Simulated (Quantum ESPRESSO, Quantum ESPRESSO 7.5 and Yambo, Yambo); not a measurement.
## GaN (honeycomb monolayer): a self-consistent loop beyond G0W0, cycle by cycle

Wanted: G0W0 and self-consistent gaps of GaN (honeycomb monolayer).

Program: Quantum ESPRESSO 7.5 and Yambo 5.3.0. Level of theory: PBE and many-body steps on it, plane waves. Results are calculated unless marked as measured.

Report form: the programs' logs are mostly left out.

### 1. Starting point

The cell holds 2 atoms: 1 Ga and 1 N. Cell: a = 3.214 Å, b = 3.214 Å, c = 14.000 Å, α = 90.0°, β = 90.0°, γ = 120.0°. Vacuum lies along c.

The structure was relaxed with PBE. The runs that relaxed it are not among those shown.

### 2. Empty states on the mesh, 9×9×1 mesh, 71 bands

This step: Quantum ESPRESSO 7.5; DFT, PBE, plane waves, norm-conserving pseudopotentials.

The sums over transitions need many empty states on a uniform mesh; this step solves for them.

pw.in reads:

```
&control
  calculation = 'nscf'
  prefix = 'x'
  outdir = 'o'
  pseudo_dir = 'pseudo'
/
&system
  ibrav = 0
  nat = 2
  ntyp = 2
  ecutwfc = 104.0
  nbnd = 71
  force_symmorphic = .true.
/
&electrons
  conv_thr = 1e-9
  electron_maxstep = 80
  diago_full_acc = .true.
  diago_thr_init = 5e-6
/
ATOMIC_SPECIES
  Ga 69.723 Ga.upf
  N 14.007 N.upf
CELL_PARAMETERS angstrom
  3.2137349378 0.0000000000 0.0000000000
  -1.6068674689 2.7831760971 0.0000000000
  0.0000000000 0.0000000000 14.0000000000
ATOMIC_POSITIONS crystal
  Ga 0.3333333333 0.6666666667 0.5000451235
  N 0.6666666667 0.3333333333 0.4999548765
K_POINTS automatic
  9 9 1 0 0 0
```

On the command line:

```sh
OMP_NUM_THREADS=1 mpirun -n 4 pw.x -nk 4 -in pw.in > pw.out
```

Elapsed: 19 s, on 4 MPI ranks of Arm Neoverse V2, shared host; peak memory 0.69 GiB; 76 s of CPU time.

This step gave:

```
gap                                                           : 2.161 eV
k of the valence top                                          : 0.3333, 0.3333, 0
k of the conduction bottom                                    : 0, 0, 0
least direct gap                                              : 2.484 eV
k points computed                                             : 12
lowest point of the top converged band, above the valence top : 33.48 eV
```

On this mesh the gap is 2.161 eV.

The density comes from a self-consistent run that is not shown.

### 3. Conversion and set-up

This step: Yambo 5.3.0; conversion and set-up on PBE, plane waves, norm-conserving pseudopotentials.

The states are converted to the many-body program's format and the q mesh is built.

On the command line:

```sh
(cd o/x.save; p2y > p2y.log; mv SAVE ../..); yambo > setup.log
```

### 4. G0W0

Now the one-shot GW correction: screening in the RPA, then the self-energy of the levels asked for.

This step: G0W0 on PBE, plane waves, norm-conserving pseudopotentials.

gw1.in reads:

```
HF_and_locXC
gw0
dyson
ppa
em1d
rim_cut
rim_w
RandQpts= 3000000
RandGvec= 100 RL
CUTGeo= "slab z"
RandGvecW= 9 RL
EXXRLvcs= 104 Ry
VXCRLvcs= 416 Ry
Chimod= "HARTREE"
% BndsRnXp
 1 | 71 |
%
NGsBlkXp= 8 Ry
% LongDrXp
 1 | 1 | 0 |
%
% GbndRnge
 1 | 71 |
%
DysSolver= "n"
ExtendOut
PPAPntXp= 27.21138 eV
% QPkrange
 1 | 12 | 10 | 17 |
%
```

On the command line:

```sh
OMP_NUM_THREADS=1 mpirun -n 4 yambo -F gw1.in -J gw1 -C gw1 > gw1.log
```

This step gave:

| Item | Value |
| --- | --- |
| G0W0 gap on the mesh | 4.100 eV |
| starting gap on the mesh | 2.161 eV |
| k of the valence top | 0.3333, 0.3333, 0 |
| k of the conduction bottom | 0, 0, 0 |
| least direct G0W0 gap on the computed points | 4.323 eV |
| Z at the valence top | 0.7714 |
| Z at the conduction bottom | 0.8316 |

The gap on the mesh goes from 2.16 eV to 4.10 eV, a correction of +1.94 eV.

### 5. evGW0, cycle 1

This step: evGW0 on PBE, plane waves, norm-conserving pseudopotentials.

gw2.in, as its differences from gw1.in of step 4:

```diff
@@ -30 +30,2 @@
 %
+GfnQPdb= "E < ./gw1/ndb.QP"
```

On the command line:

```sh
OMP_NUM_THREADS=1 mpirun -n 4 yambo -F gw2.in -J gw2,gw1_W -C gw2 > gw2.log
```

This step gave:

```yaml
quasiparticle_gap_on_the_mesh: 4.330 eV
gap_of_the_density_functional_on_the_mesh: 2.161 eV
k_of_the_valence_top: 0.3333, 0.3333, 0
k_of_the_conduction_bottom: 0, 0, 0
least_direct_quasiparticle_gap_on_the_computed_points: 4.545 eV
z_at_the_valence_top: 0.7769
z_at_the_conduction_bottom: 0.8545
```

Against G0W0 in Yambo (9×9×1 mesh, 71 bands, screening to 108.8 eV, Godby-Needs plasmon pole), the gap moves by +0.230 eV.

The program's own table gives 4.612 eV, which is too large where the input levels are shifted: this version takes Σc at the unshifted level E₀, yet steps from the shifted one. The value above is the Newton step from E₀, E₀ + Z(Σc + Σx − Vxc), rebuilt from the printed columns.

### 6. evGW0, cycle 2

The corrected levels of the last cycle go back in.

gw3.in, as its differences from gw2.in of step 5:

```diff
@@ -30,2 +30,2 @@
 %
-GfnQPdb= "E < ./gw1/ndb.QP"
+GfnQPdb= "E < ./gw2_fix/ndb.QP"
```

On the command line:

```sh
OMP_NUM_THREADS=1 mpirun -n 4 yambo -F gw3.in -J gw3,gw1_W -C gw3 > gw3.log
```

This step gave:

- quasiparticle gap on the mesh: 4.354 eV
- gap of the density functional on the mesh: 2.161 eV
- k of the valence top: 0.3333, 0.3333, 0
- k of the conduction bottom: 0, 0, 0
- least direct quasiparticle gap on the computed points: 4.571 eV

Against the cycle before, the gap moves by +0.024 eV.

The program's own table gives 4.664 eV, which is too large where the input levels are shifted: this version takes Σc at the unshifted level E₀, yet steps from the shifted one. The value above is the Newton step from E₀, E₀ + Z(Σc + Σx − Vxc), rebuilt from the printed columns.

### 7. evGW0, cycle 3

gw4.in, as its differences from gw3.in of step 6:

```diff
@@ -30,2 +30,2 @@
 %
-GfnQPdb= "E < ./gw2_fix/ndb.QP"
+GfnQPdb= "E < ./gw3_fix/ndb.QP"
```

On the command line:

```sh
OMP_NUM_THREADS=1 mpirun -n 4 yambo -F gw4.in -J gw4,gw1_W -C gw4 > gw4.log
```

Numbers from this step:

- quasiparticle gap on the mesh: 4.356 eV
- gap of the density functional on the mesh: 2.161 eV
- k of the valence top: 0.3333, 0.3333, 0
- k of the conduction bottom: 0, 0, 0
- least direct quasiparticle gap on the computed points: 4.574 eV

Against the cycle before, the gap moves by +0.002 eV.

The program's own table gives 4.670 eV, which is too large where the input levels are shifted: this version takes Σc at the unshifted level E₀, yet steps from the shifted one. The value above is the Newton step from E₀, E₀ + Z(Σc + Σx − Vxc), rebuilt from the printed columns.

### 8. evGW, cycle 1

This step: evGW on PBE, plane waves, norm-conserving pseudopotentials.

gw5.in, as its differences from gw4.in of step 7:

```diff
@@ -30,2 +30,3 @@
 %
-GfnQPdb= "E < ./gw3_fix/ndb.QP"
+GfnQPdb= "E < ./gw1/ndb.QP"
+XfnQPdb= "E < ./gw1/ndb.QP"
```

On the command line:

```sh
OMP_NUM_THREADS=1 mpirun -n 4 yambo -F gw5.in -J gw5 -C gw5 > gw5.log
```

Numbers from this step:

```
quasiparticle gap on the mesh                         : 4.714 eV
gap of the density functional on the mesh             : 2.161 eV
k of the valence top                                  : 0.3333, 0.3333, 0
k of the conduction bottom                            : 0, 0, 0
least direct quasiparticle gap on the computed points : 4.894 eV
```

Against G0W0 in Yambo (9×9×1 mesh, 71 bands, screening to 108.8 eV, Godby-Needs plasmon pole), the gap moves by +0.614 eV.

The program's own table gives 4.959 eV, which is too large where the input levels are shifted: this version takes Σc at the unshifted level E₀, yet steps from the shifted one. The value above is the Newton step from E₀, E₀ + Z(Σc + Σx − Vxc), rebuilt from the printed columns.

### 9. evGW, cycle 2

gw6.in, as its differences from gw5.in of step 8:

```diff
@@ -30,3 +30,3 @@
 %
-GfnQPdb= "E < ./gw1/ndb.QP"
-XfnQPdb= "E < ./gw1/ndb.QP"
+GfnQPdb= "E < ./gw5_fix/ndb.QP"
+XfnQPdb= "E < ./gw5_fix/ndb.QP"
```

On the command line:

```sh
OMP_NUM_THREADS=1 mpirun -n 4 yambo -F gw6.in -J gw6 -C gw6 > gw6.log
```

This step gave:

| Item | Value |
| --- | --- |
| quasiparticle gap on the mesh | 4.877 eV |
| gap of the density functional on the mesh | 2.161 eV |
| k of the valence top | 0.3333, 0.3333, 0 |
| k of the conduction bottom | 0, 0, 0 |
| least direct quasiparticle gap on the computed points | 5.050 eV |

Against the cycle before, the gap moves by +0.163 eV.

The program's own table gives 5.174 eV, which is too large where the input levels are shifted: this version takes Σc at the unshifted level E₀, yet steps from the shifted one. The value above is the Newton step from E₀, E₀ + Z(Σc + Σx − Vxc), rebuilt from the printed columns.

### 10. evGW, cycle 3

gw7.in, as its differences from gw6.in of step 9:

```diff
@@ -30,3 +30,3 @@
 %
-GfnQPdb= "E < ./gw5_fix/ndb.QP"
-XfnQPdb= "E < ./gw5_fix/ndb.QP"
+GfnQPdb= "E < ./gw6_fix/ndb.QP"
+XfnQPdb= "E < ./gw6_fix/ndb.QP"
```

On the command line:

```sh
OMP_NUM_THREADS=1 mpirun -n 4 yambo -F gw7.in -J gw7 -C gw7 > gw7.log
```

This step gave:

```yaml
quasiparticle_gap_on_the_mesh: 4.919 eV
gap_of_the_density_functional_on_the_mesh: 2.161 eV
k_of_the_valence_top: 0.3333, 0.3333, 0
k_of_the_conduction_bottom: 0, 0, 0
least_direct_quasiparticle_gap_on_the_computed_points: 5.091 eV
```

Against the cycle before, the gap moves by +0.042 eV.

The program's own table gives 5.228 eV, which is too large where the input levels are shifted: this version takes Σc at the unshifted level E₀, yet steps from the shifted one. The value above is the Newton step from E₀, E₀ + Z(Σc + Σx − Vxc), rebuilt from the printed columns.

### 11. evGW, cycle 4

gw8.in, as its differences from gw7.in of step 10:

```diff
@@ -30,3 +30,3 @@
 %
-GfnQPdb= "E < ./gw6_fix/ndb.QP"
-XfnQPdb= "E < ./gw6_fix/ndb.QP"
+GfnQPdb= "E < ./gw7_fix/ndb.QP"
+XfnQPdb= "E < ./gw7_fix/ndb.QP"
```

On the command line:

```sh
OMP_NUM_THREADS=1 mpirun -n 4 yambo -F gw8.in -J gw8 -C gw8 > gw8.log
```

This step gave:

| Property | Result |
| --- | --- |
| quasiparticle gap on the mesh | 4.929 eV |
| gap of the density functional on the mesh | 2.161 eV |
| k of the valence top | 0.3333, 0.3333, 0 |
| k of the conduction bottom | 0, 0, 0 |
| least direct quasiparticle gap on the computed points | 5.102 eV |

Against the cycle before, the gap moves by +0.011 eV.

The program's own table gives 5.241 eV, which is too large where the input levels are shifted: this version takes Σc at the unshifted level E₀, yet steps from the shifted one. The value above is the Newton step from E₀, E₀ + Z(Σc + Σx − Vxc), rebuilt from the printed columns.

### 12. The runs together

```
           run   mesh  bands  screening cutoff (eV)  DFT gap (eV)  gap on the mesh (eV)  direct (eV)
          G0W0  9×9×1     71                  108.8         2.161                 4.100        4.323
evGW0, cycle 1  9×9×1     71                  108.8         2.161                 4.330        4.545
evGW0, cycle 2  9×9×1     71                  108.8         2.161                 4.354        4.571
evGW0, cycle 3  9×9×1     71                  108.8         2.161                 4.356        4.574
 evGW, cycle 1  9×9×1     71                  108.8         2.161                 4.714        4.894
 evGW, cycle 2  9×9×1     71                  108.8         2.161                 4.877        5.050
 evGW, cycle 3  9×9×1     71                  108.8         2.161                 4.919        5.091
 evGW, cycle 4  9×9×1     71                  108.8         2.161                 4.929        5.102
```

### 13. What came out

| Quantity | Value |
| --- | --- |
| G0W0 | 4.100 eV |
| evGW0, cycle 1 | 4.330 eV |
| evGW0, cycle 2 | 4.354 eV |
| evGW0, cycle 3 | 4.356 eV |
| evGW, cycle 1 | 4.714 eV |
| evGW, cycle 2 | 4.877 eV |
| evGW, cycle 3 | 4.919 eV |
| evGW, cycle 4 | 4.929 eV |
| known limits | not at the basis limit; no spin-orbit coupling |

**Reading.** evGW0 ends at 4.36 eV, +0.26 eV from G0W0, after 3 cycles; the last moved the gap by 0.002 eV. evGW ends at 4.93 eV, +0.83 eV from G0W0, after 4 cycles; the last moved the gap by 0.011 eV. Bands and cutoff are finite, so the gap is not at the basis limit. The miss can reach some tenths of an eV and take either sign; the mesh is an error of its own. The many-body steps are scalar-relativistic: spin-orbit coupling is not in them.

[Paths, hosts, dates, memory and timing lines, banners, echoed tables and standing remarks are left out of the program output.]

[Logs are printed without paths, hosts, clocks, repeated set-up lines and the standing remarks that a program may print on its own settings, such as how far it seeks lower states.]

[Runs of the session that timed out or met a known fault of the program may be left out.]

[Hosts, paths, dates, database ids (printed as entryN), source tags and the programs' standing remarks are cut or masked in the printed files.]
